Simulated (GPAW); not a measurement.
### A Na chain with one Se atom in line: relaxation, then transmission at several levels

The cell holds 15 atoms: 14 Na and 1 Se. Its edges and angles: a = 9.000 Å, b = 9.000 Å, c = 48.208 Å, α = 90.0°, β = 90.0°, γ = 90.0°. Regions: left lead, 7 atoms (7 Na); channel, 1 atom (1 Se); right lead, 7 atoms (7 Na). Vacuum lies along a and b. The structure is stacked along c, and the current runs across the ab planes.

```
method                                             : GPAW LCAO, PAW setups; Landauer transmission from Green's functions with principal layers (ASE), zero bias (and 2 further levels or steps)
program                                            : GPAW 26.7.0
settings of one run                                : DZP basis, PBE, grid spacing 0.2 Å, smearing width 0.1 eV, energies (-2, 2, 0.025) eV, broadening 0.0001 eV, 1×1×2 SCF mesh, 9 k-points along the leads, period 13.2 Å, temperature 300 K, bias (0.1, 0.2, 0.5, 1, 1.5, 2) V
cost                                               : 7 runs, 14 min in all on 1 thread of Arm Neoverse V1, shared host (the runs of this entry)
notes                                              : The leads kept an estimated spacing and the cell its length, so the junction may be under some tension or compression. The geometry comes from the orbital basis, which tends to overbind, and kept the symmetry of the start, so a structure of lower symmetry may lie lower. The currents use the zero-bias T(E) throughout, which holds only while the bias is small against the distance to the nearest feature.
conductance                                        : 0.108 G₀
transmission at the Fermi level, mean of the spins : 0.109
thermopower                                        : 1.76 μV/K
open channels of the lead there                    : 1
```

In the dzp basis the junction conducts 0.108 G₀ at 300 K, with T = 0.109 a spin at the Fermi level; the sz basis reaches that conductance within 10 %. Relaxation moved atoms by up to 0.077 Å and took the conductance from 0.117 to 0.108 G₀, as a ratio a larger change than the step from dzp to the minimal basis.

[Logs are printed without paths, hosts, clocks, repeated set-up lines and the standing remarks that a program may print on its own settings, such as how far it seeks lower states.]

[Hosts, paths, dates, database ids (printed as entryN), source tags and the programs' standing remarks are cut or masked in the printed files.]
